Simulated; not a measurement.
# A breaking trace: apex to apex contact, between Ir (111) faces with pyramids, part 6 of 7

Aim: conductance and force as the electrodes are drawn apart.

DFT PBE, plane waves, PAW; relaxation of a junction, electrodes held but for their tips (the session's first sound run).

So far, conductance of the junction (G₀): step 3 (transmission, displacement 0 Å) 1.14; step 5 (displacement 0.3 Å) 1.01; step 7 (displacement 0.6 Å) 0.991; step 9 (displacement 0.9 Å) 0.913; step 11 (displacement 1.2 Å) 0.735.

### Step 13. The open system, displacement 1.5 Å

This step: DFT PBE, plane waves, PAW; transmission of a junction between electrodes.

The transmission is computed for this geometry in the same way.

input.yaml reads:

```yaml
crystal:
  lattice:
    - [8.2095097296, 0.0, 0.0]
    - [4.1047548648, 7.1096439784, 0.0]
    - [0.0, 0.0, 23.7591544189]
  atoms:
    - { symbol: Ir, position: [0.722222222, 0.722222222, 0.0] }
    - { symbol: Ir, position: [0.722222222, 0.055555556, 0.0] }
    - { symbol: Ir, position: [0.722222222, 0.388888889, 0.0] }
    - { symbol: Ir, position: [0.055555556, 0.722222222, 0.0] }
    - { symbol: Ir, position: [0.0555555557, 0.0555555557, 0.0] }
    - { symbol: Ir, position: [0.0555555557, 0.3888888887, 0.0] }
    - { symbol: Ir, position: [0.388888889, 0.722222222, 0.0] }
    - { symbol: Ir, position: [0.3888888887, 0.0555555557, 0.0] }
    - { symbol: Ir, position: [0.388888889, 0.388888889, 0.0] }
    - { symbol: Ir, position: [0.8333333333, 0.8333333333, 0.094041458] }
    - { symbol: Ir, position: [0.833333333, 0.166666667, 0.094041458] }
    - { symbol: Ir, position: [0.833333333, 0.5, 0.094041458] }
    - { symbol: Ir, position: [0.166666667, 0.833333333, 0.094041458] }
    - { symbol: Ir, position: [0.1666666667, 0.1666666667, 0.094041458] }
    - { symbol: Ir, position: [0.166666667, 0.5, 0.094041458] }
    - { symbol: Ir, position: [0.5, 0.833333333, 0.094041458] }
    - { symbol: Ir, position: [0.5, 0.166666667, 0.094041458] }
    - { symbol: Ir, position: [0.5, 0.5, 0.094041458] }
    - { symbol: Ir, position: [0.9444444443, 0.9444444443, 0.188082917] }
    - { symbol: Ir, position: [0.944444444, 0.277777778, 0.188082917] }
    - { symbol: Ir, position: [0.9444444443, 0.6111111113, 0.188082917] }
    - { symbol: Ir, position: [0.277777778, 0.944444444, 0.188082917] }
    - { symbol: Ir, position: [0.277777778, 0.277777778, 0.188082917] }
    - { symbol: Ir, position: [0.277777778, 0.611111111, 0.188082917] }
    - { symbol: Ir, position: [0.6111111113, 0.9444444443, 0.188082917] }
    - { symbol: Ir, position: [0.611111111, 0.277777778, 0.188082917] }
    - { symbol: Ir, position: [0.611111111, 0.611111111, 0.188082917] }
    - { symbol: Ir, position: [0.3961286284, 0.3961286284, 0.2758938714] }
    - { symbol: Ir, position: [0.7077427431, 0.3961286284, 0.2758938714] }
    - { symbol: Ir, position: [0.3961286284, 0.7077427431, 0.2758938714] }
    - { symbol: Ir, position: [0.5, 0.5, 0.361651332] }
    - { symbol: Ir, position: [0.5, 0.5, 0.544307209] }
    - { symbol: Ir, position: [0.6038713716, 0.6038713716, 0.6300646696] }
    - { symbol: Ir, position: [0.2922572569, 0.6038713716, 0.6300646696] }
    - { symbol: Ir, position: [0.6038713716, 0.2922572569, 0.6300646696] }
    - { symbol: Ir, position: [0.388888889, 0.388888889, 0.717875624] }
    - { symbol: Ir, position: [0.388888889, 0.722222222, 0.717875624] }
    - { symbol: Ir, position: [0.3888888887, 0.0555555557, 0.717875624] }
    - { symbol: Ir, position: [0.722222222, 0.388888889, 0.717875624] }
    - { symbol: Ir, position: [0.722222222, 0.722222222, 0.717875624] }
    - { symbol: Ir, position: [0.722222222, 0.055555556, 0.717875624] }
    - { symbol: Ir, position: [0.0555555557, 0.3888888887, 0.717875624] }
    - { symbol: Ir, position: [0.055555556, 0.722222222, 0.717875624] }
    - { symbol: Ir, position: [0.0555555557, 0.0555555557, 0.717875624] }
    - { symbol: Ir, position: [0.5, 0.5, 0.811917083] }
    - { symbol: Ir, position: [0.5, 0.833333333, 0.811917083] }
    - { symbol: Ir, position: [0.5, 0.166666667, 0.811917083] }
    - { symbol: Ir, position: [0.833333333, 0.5, 0.811917083] }
    - { symbol: Ir, position: [0.8333333333, 0.8333333333, 0.811917083] }
    - { symbol: Ir, position: [0.833333333, 0.166666667, 0.811917083] }
    - { symbol: Ir, position: [0.166666667, 0.5, 0.811917083] }
    - { symbol: Ir, position: [0.166666667, 0.833333333, 0.811917083] }
    - { symbol: Ir, position: [0.1666666667, 0.1666666667, 0.811917083] }
    - { symbol: Ir, position: [0.611111111, 0.611111111, 0.905958541] }
    - { symbol: Ir, position: [0.6111111113, 0.9444444443, 0.905958541] }
    - { symbol: Ir, position: [0.611111111, 0.277777778, 0.905958541] }
    - { symbol: Ir, position: [0.9444444443, 0.6111111113, 0.905958541] }
    - { symbol: Ir, position: [0.9444444443, 0.9444444443, 0.905958541] }
    - { symbol: Ir, position: [0.944444444, 0.277777778, 0.905958541] }
    - { symbol: Ir, position: [0.277777778, 0.611111111, 0.905958541] }
    - { symbol: Ir, position: [0.277777778, 0.944444444, 0.905958541] }
    - { symbol: Ir, position: [0.277777778, 0.277777778, 0.905958541] }
kpoints:
  mp_grid: { grid: [4, 4, 1] }
scf:
  occupations: { method: fermi_dirac, width: 0.1 }
hamiltonian:
  xc: pbe
output:
  transmission:
    leads: [[53, 0]]
    e_range: [-0.42, 0.42]
    de: 0.035
    kmesh: [4, 4]
  write_potential: true
  write_density: true
  volumetric_format: npy
```

Run with:

```bash
$ dft run input.yaml --threads 16 --pin off --max-ram 61440MiB --backend cuda --events-out ev --progress --plain --runs-dir out --max-vram 78GiB
```

Numbers of over 12 decimals in the logs are rounded to 6 here.

The program printed:

```text
[...]
Crystal: 62 atoms, lattice volume = 1386.743 Å³
Basis set: ecut = 420 eV, 27121 PW (Γ)
Bands: 633, of which v1, the nominal top of the filled ones, is band 527 counted from 1 (526 counted from 0)
Symmetry: 12 space group operations
[...]
k-points: 4 of 16
[...]
transmission: 164 of 164 steps passed
[...]
SCF converged after 11 iterations
[...]
--- Transmission ---
  basis      : 511 plane waves across, 41 finite elements along
  points     : 4, standing for a mesh of 4 x 4
  on the GPU : 4 of these points
[...]
filled         : 35.4 meV under the level at which it is neutral
    channels       : 1.325000e1 a spin
[...]
junction   : crystal 0 to crystal 0, -0.42 to 21.11 Å
    transmission   : 5.124809e-1 a spin
[...]
resistance     : 1.3792e-2 Ω µm² beyond half of each lead's own
```

It took 90 s on 1 × NVIDIA GB200 with 16 threads of Arm Neoverse V2, shared host; peak memory 5.7 GiB; 12 min of CPU time.

The conductance is 0.524 G₀. The conductance is 0.71 times that of the last run that gave one. The lead's Hamiltonian steps by 45.9 meV, which the program calls too much for a lead. The largest term of the program's error estimate is 84 %, from the steps of its leads' Hamiltonians or their offsets.

### Step 14. Relaxation of the scattering region, displacement 1.9 Å

This step: DFT PBE, plane waves, PAW; relaxation of a junction, electrodes held but for their tips.

The electrodes are moved to a displacement of 1.9 Å, starting from the last relaxed geometry, with the added length put in thirds behind each tip atom and into one gap between the tips; the free atoms then relax.

The cell differs from the one that the last finished run ended in (c 23.759 → 24.159 Å).

input.yaml reads:

```yaml
crystal:
  lattice:
    - [8.2095097296, 0.0, 0.0]
    - [4.1047548648, 7.1096439784, 0.0]
    - [0.0, 0.0, 24.1591544189]
  atoms:
    - { symbol: Ir, position: [0.722222222, 0.722222222, 0.0] }
    - { symbol: Ir, position: [0.722222222, 0.055555556, 0.0] }
    - { symbol: Ir, position: [0.722222222, 0.388888889, 0.0] }
    - { symbol: Ir, position: [0.055555556, 0.722222222, 0.0] }
    - { symbol: Ir, position: [0.055555556, 0.055555556, 0.0] }
    - { symbol: Ir, position: [0.055555556, 0.388888889, 0.0] }
    - { symbol: Ir, position: [0.388888889, 0.722222222, 0.0] }
    - { symbol: Ir, position: [0.388888889, 0.055555556, 0.0] }
    - { symbol: Ir, position: [0.388888889, 0.388888889, 0.0] }
    - { symbol: Ir, position: [0.833333333, 0.833333333, 0.092484426] }
    - { symbol: Ir, position: [0.833333333, 0.166666667, 0.092484426] }
    - { symbol: Ir, position: [0.833333333, 0.5, 0.092484426] }
    - { symbol: Ir, position: [0.166666667, 0.833333333, 0.092484426] }
    - { symbol: Ir, position: [0.166666667, 0.166666667, 0.092484426] }
    - { symbol: Ir, position: [0.166666667, 0.5, 0.092484426] }
    - { symbol: Ir, position: [0.5, 0.833333333, 0.092484426] }
    - { symbol: Ir, position: [0.5, 0.166666667, 0.092484426] }
    - { symbol: Ir, position: [0.5, 0.5, 0.092484426] }
    - { symbol: Ir, position: [0.944444444, 0.944444444, 0.184968852] }
    - { symbol: Ir, position: [0.944444444, 0.277777778, 0.184968852] }
    - { symbol: Ir, position: [0.944444444, 0.611111111, 0.184968852] }
    - { symbol: Ir, position: [0.277777778, 0.944444444, 0.184968852] }
    - { symbol: Ir, position: [0.277777778, 0.277777778, 0.184968852] }
    - { symbol: Ir, position: [0.277777778, 0.611111111, 0.184968852] }
    - { symbol: Ir, position: [0.611111111, 0.944444444, 0.184968852] }
    - { symbol: Ir, position: [0.611111111, 0.277777778, 0.184968852] }
    - { symbol: Ir, position: [0.611111111, 0.611111111, 0.184968852] }
    - { symbol: Ir, position: [0.396128628, 0.396128628, 0.271325932] }
    - { symbol: Ir, position: [0.707742743, 0.396128628, 0.271325932] }
    - { symbol: Ir, position: [0.396128628, 0.707742743, 0.271325932] }
    - { symbol: Ir, position: [0.5, 0.5, 0.361182475] }
    - { symbol: Ir, position: [0.5, 0.5, 0.546333099] }
    - { symbol: Ir, position: [0.603871372, 0.603871372, 0.636189641] }
    - { symbol: Ir, position: [0.292257257, 0.603871372, 0.636189641] }
    - { symbol: Ir, position: [0.603871372, 0.292257257, 0.636189641] }
    - { symbol: Ir, position: [0.388888889, 0.388888889, 0.722546721] }
    - { symbol: Ir, position: [0.388888889, 0.722222222, 0.722546721] }
    - { symbol: Ir, position: [0.388888889, 0.055555556, 0.722546721] }
    - { symbol: Ir, position: [0.722222222, 0.388888889, 0.722546721] }
    - { symbol: Ir, position: [0.722222222, 0.722222222, 0.722546721] }
    - { symbol: Ir, position: [0.722222222, 0.055555556, 0.722546721] }
    - { symbol: Ir, position: [0.055555556, 0.388888889, 0.722546721] }
    - { symbol: Ir, position: [0.055555556, 0.722222222, 0.722546721] }
    - { symbol: Ir, position: [0.055555556, 0.055555556, 0.722546721] }
    - { symbol: Ir, position: [0.5, 0.5, 0.815031148] }
    - { symbol: Ir, position: [0.5, 0.833333333, 0.815031148] }
    - { symbol: Ir, position: [0.5, 0.166666667, 0.815031148] }
    - { symbol: Ir, position: [0.833333333, 0.5, 0.815031148] }
    - { symbol: Ir, position: [0.833333333, 0.833333333, 0.815031148] }
    - { symbol: Ir, position: [0.833333333, 0.166666667, 0.815031148] }
    - { symbol: Ir, position: [0.166666667, 0.5, 0.815031148] }
    - { symbol: Ir, position: [0.166666667, 0.833333333, 0.815031148] }
    - { symbol: Ir, position: [0.166666667, 0.166666667, 0.815031148] }
    - { symbol: Ir, position: [0.611111111, 0.611111111, 0.907515573] }
    - { symbol: Ir, position: [0.611111111, 0.944444444, 0.907515573] }
    - { symbol: Ir, position: [0.611111111, 0.277777778, 0.907515573] }
    - { symbol: Ir, position: [0.944444444, 0.611111111, 0.907515573] }
    - { symbol: Ir, position: [0.944444444, 0.944444444, 0.907515573] }
    - { symbol: Ir, position: [0.944444444, 0.277777778, 0.907515573] }
    - { symbol: Ir, position: [0.277777778, 0.611111111, 0.907515573] }
    - { symbol: Ir, position: [0.277777778, 0.944444444, 0.907515573] }
    - { symbol: Ir, position: [0.277777778, 0.277777778, 0.907515573] }
kpoints:
  mp_grid: { grid: [2, 2, 1] }
scf:
  occupations: { method: fermi_dirac, width: 0.1 }
hamiltonian:
  xc: pbe
relax:
  constraints:
    - { sites: [0, 1, 2, 3, 4, 5, 6, 7, 8, 9, 10, 11, 12, 13, 14, 15, 16, 17, 18, 19, 20, 21, 22, 23, 24, 25, 26, 35, 36, 37, 38, 39, 40, 41, 42, 43, 44, 45, 46, 47, 48, 49, 50, 51, 52, 53, 54, 55, 56, 57, 58, 59, 60, 61] }
  f_tol: 0.05
  max_steps: 45
```

The program printed:

```text
[...]
Crystal: 62 atoms, lattice volume = 1410.090 Å³
Basis set: ecut = 420 eV, 27615 PW (Γ), exchange–correlation on 120×120×324 points (8 copies of the dense FFT grid, shifted against one another)
Bands: 633, of which v1, the nominal top of the filled ones, is band 527 counted from 1 (526 counted from 0)
Symmetry: 12 space group operations
[...]
k-points: 2 of 4
[...]
- { symbol: Ir, position: [0.388889, 0.055556, 1.6129032081698445e-10] }
    - { symbol: Ir, position: [0.388889, 0.388889, 1.6129032081698445e-10] }
    - { symbol: Ir, position: [0.833333, 0.833333, 0.092484] }
    - { symbol: Ir, position: [0.833333, 0.166667, 0.092484] }
    - { symbol: Ir, position: [0.833333, 0.500000, 0.092484] }
[...]
- { symbol: Ir, position: [0.944444, 0.277778, 0.907516] }
    - { symbol: Ir, position: [0.277778, 0.611111111, 0.907516] }
    - { symbol: Ir, position: [0.277778, 0.944444, 0.907516] }
    - { symbol: Ir, position: [0.277778, 0.277778, 0.907516] }
[key lines of the parts left out:]
SCF converged after 7 iterations
```

Elapsed: 4.9 s, on 1 × NVIDIA GB200 with 16 threads; peak memory 1.6 GiB.

The largest force component on a free atom ends at 0.008 eV/Å, under the limit of 0.05. The apex atoms end 4.76 Å apart.

### Step 15. Transmission, displacement 1.9 Å

This step: DFT PBE, plane waves, PAW; transmission of a junction between electrodes.

The transmission is computed for this geometry in the same way.

input.yaml reads:

```yaml
crystal:
  lattice:
    - [8.2095097296, 0.0, 0.0]
    - [4.1047548648, 7.1096439784, 0.0]
    - [0.0, 0.0, 24.1591544189]
  atoms:
    - { symbol: Ir, position: [0.722222222, 0.722222222, 2.0e-10] }
    - { symbol: Ir, position: [0.722222222, 0.055555556, 2.0e-10] }
    - { symbol: Ir, position: [0.722222222, 0.388888889, 2.0e-10] }
    - { symbol: Ir, position: [0.055555556, 0.722222222, 2.0e-10] }
    - { symbol: Ir, position: [0.0555555557, 0.0555555557, 2.0e-10] }
    - { symbol: Ir, position: [0.0555555557, 0.3888888887, 2.0e-10] }
    - { symbol: Ir, position: [0.388888889, 0.722222222, 2.0e-10] }
    - { symbol: Ir, position: [0.3888888887, 0.0555555557, 2.0e-10] }
    - { symbol: Ir, position: [0.388888889, 0.388888889, 2.0e-10] }
    - { symbol: Ir, position: [0.8333333333, 0.8333333333, 0.0924844257] }
    - { symbol: Ir, position: [0.833333333, 0.166666667, 0.0924844257] }
    - { symbol: Ir, position: [0.833333333, 0.5, 0.0924844257] }
    - { symbol: Ir, position: [0.166666667, 0.833333333, 0.0924844257] }
    - { symbol: Ir, position: [0.1666666667, 0.1666666667, 0.0924844257] }
    - { symbol: Ir, position: [0.166666667, 0.5, 0.0924844257] }
    - { symbol: Ir, position: [0.5, 0.833333333, 0.0924844257] }
    - { symbol: Ir, position: [0.5, 0.166666667, 0.0924844257] }
    - { symbol: Ir, position: [0.5, 0.5, 0.0924844257] }
    - { symbol: Ir, position: [0.9444444443, 0.9444444443, 0.1849688522] }
    - { symbol: Ir, position: [0.944444444, 0.277777778, 0.1849688522] }
    - { symbol: Ir, position: [0.9444444443, 0.6111111113, 0.1849688522] }
    - { symbol: Ir, position: [0.277777778, 0.944444444, 0.1849688522] }
    - { symbol: Ir, position: [0.277777778, 0.277777778, 0.1849688522] }
    - { symbol: Ir, position: [0.277777778, 0.611111111, 0.1849688522] }
    - { symbol: Ir, position: [0.6111111113, 0.9444444443, 0.1849688522] }
    - { symbol: Ir, position: [0.611111111, 0.277777778, 0.1849688522] }
    - { symbol: Ir, position: [0.611111111, 0.611111111, 0.1849688522] }
    - { symbol: Ir, position: [0.3960176112, 0.3960176112, 0.2711991198] }
    - { symbol: Ir, position: [0.7079647775, 0.3960176112, 0.2711991198] }
    - { symbol: Ir, position: [0.3960176112, 0.7079647775, 0.2711991198] }
    - { symbol: Ir, position: [0.5, 0.5, 0.3553076982] }
    - { symbol: Ir, position: [0.5, 0.5, 0.5522078751] }
    - { symbol: Ir, position: [0.6039823888, 0.6039823888, 0.6363164535] }
    - { symbol: Ir, position: [0.2920352225, 0.6039823888, 0.6363164535] }
    - { symbol: Ir, position: [0.6039823888, 0.2920352225, 0.6363164535] }
    - { symbol: Ir, position: [0.388888889, 0.388888889, 0.7225467212] }
    - { symbol: Ir, position: [0.388888889, 0.722222222, 0.7225467212] }
    - { symbol: Ir, position: [0.3888888887, 0.0555555557, 0.7225467212] }
    - { symbol: Ir, position: [0.722222222, 0.388888889, 0.7225467212] }
    - { symbol: Ir, position: [0.722222222, 0.722222222, 0.7225467212] }
    - { symbol: Ir, position: [0.722222222, 0.055555556, 0.7225467212] }
    - { symbol: Ir, position: [0.0555555557, 0.3888888887, 0.7225467212] }
    - { symbol: Ir, position: [0.055555556, 0.722222222, 0.7225467212] }
    - { symbol: Ir, position: [0.0555555557, 0.0555555557, 0.7225467212] }
    - { symbol: Ir, position: [0.5, 0.5, 0.8150311477] }
    - { symbol: Ir, position: [0.5, 0.833333333, 0.8150311477] }
    - { symbol: Ir, position: [0.5, 0.166666667, 0.8150311477] }
    - { symbol: Ir, position: [0.833333333, 0.5, 0.8150311477] }
    - { symbol: Ir, position: [0.8333333333, 0.8333333333, 0.8150311477] }
    - { symbol: Ir, position: [0.833333333, 0.166666667, 0.8150311477] }
    - { symbol: Ir, position: [0.166666667, 0.5, 0.8150311477] }
    - { symbol: Ir, position: [0.166666667, 0.833333333, 0.8150311477] }
    - { symbol: Ir, position: [0.1666666667, 0.1666666667, 0.8150311477] }
    - { symbol: Ir, position: [0.611111111, 0.611111111, 0.9075155732] }
    - { symbol: Ir, position: [0.6111111113, 0.9444444443, 0.9075155732] }
    - { symbol: Ir, position: [0.611111111, 0.277777778, 0.9075155732] }
    - { symbol: Ir, position: [0.9444444443, 0.6111111113, 0.9075155732] }
    - { symbol: Ir, position: [0.9444444443, 0.9444444443, 0.9075155732] }
    - { symbol: Ir, position: [0.944444444, 0.277777778, 0.9075155732] }
    - { symbol: Ir, position: [0.277777778, 0.611111111, 0.9075155732] }
    - { symbol: Ir, position: [0.277777778, 0.944444444, 0.9075155732] }
    - { symbol: Ir, position: [0.277777778, 0.277777778, 0.9075155732] }
kpoints:
  mp_grid: { grid: [4, 4, 1] }
scf:
  occupations: { method: fermi_dirac, width: 0.1 }
hamiltonian:
  xc: pbe
output:
  transmission:
    leads: [[53, 0]]
    e_range: [-0.42, 0.42]
    de: 0.035
    kmesh: [4, 4]
  write_potential: true
  write_density: true
  volumetric_format: npy
```

The program printed:

```text
[...]
Crystal: 62 atoms, lattice volume = 1410.090 Å³
Basis set: ecut = 420 eV, 27615 PW (Γ)
Bands: 633, of which v1, the nominal top of the filled ones, is band 527 counted from 1 (526 counted from 0)
Symmetry: 12 space group operations
[...]
k-points: 4 of 16
[...]
transmission: 176 of 176 steps passed
[...]
SCF converged after 10 iterations
[...]
--- Transmission ---
  basis      : 511 plane waves across, 44 finite elements along
  points     : 4, standing for a mesh of 4 x 4
  on the GPU : 4 of these points
[...]
filled         : 36.0 meV under the level at which it is neutral
    channels       : 1.325000e1 a spin
[...]
junction   : crystal 0 to crystal 0, -0.42 to 21.51 Å
    transmission   : 2.701970e-1 a spin
[...]
resistance     : 2.6665e-2 Ω µm² beyond half of each lead's own
```

It took 82 s on 1 × NVIDIA GB200 with 16 threads; peak memory 5.8 GiB; 12 min of CPU time.

Transmission, one spin against energy, zero at the Fermi level:

energy (eV), transmission, one spin and a bar from the least value:
```
   -0.420      0.063 
   -0.385      0.062 
   -0.350      0.070 #
   -0.315      0.086 ##
   -0.280      0.126 ######
   -0.245      0.176 ###########
   -0.210      0.224 ################
   -0.175      0.295 ######################
   -0.140      0.340 ###########################
   -0.105      0.371 ##############################
   -0.070      0.372 ##############################
   -0.035      0.329 ##########################
    0.000      0.270 ####################
    0.035      0.227 ################
    0.070      0.190 ############
    0.105      0.199 #############
    0.140      0.266 ####################
    0.175      0.289 ######################
    0.210      0.337 ###########################
    0.245      0.348 ############################
    0.280      0.317 #########################
    0.315      0.296 #######################
    0.350      0.261 ###################
    0.385      0.326 ##########################
    0.420      0.365 #############################
```

The conductance is 0.277 G₀. The conductance is 0.53 times that of the last run that gave one. The lead's Hamiltonian steps by 48.7 meV, which the program calls too much for a lead. The largest term of the program's error estimate is 46 %, from the steps of its leads' Hamiltonians or their offsets.

(Continued in part 7 of 7.)

[Logs are printed without paths, hosts, clocks, repeated set-up lines and the standing remarks that a program may print on its own settings, such as how far it seeks lower states.]

[Hosts, paths, dates, database ids (printed as entryN), source tags and the programs' standing remarks are cut or masked in the printed files.]
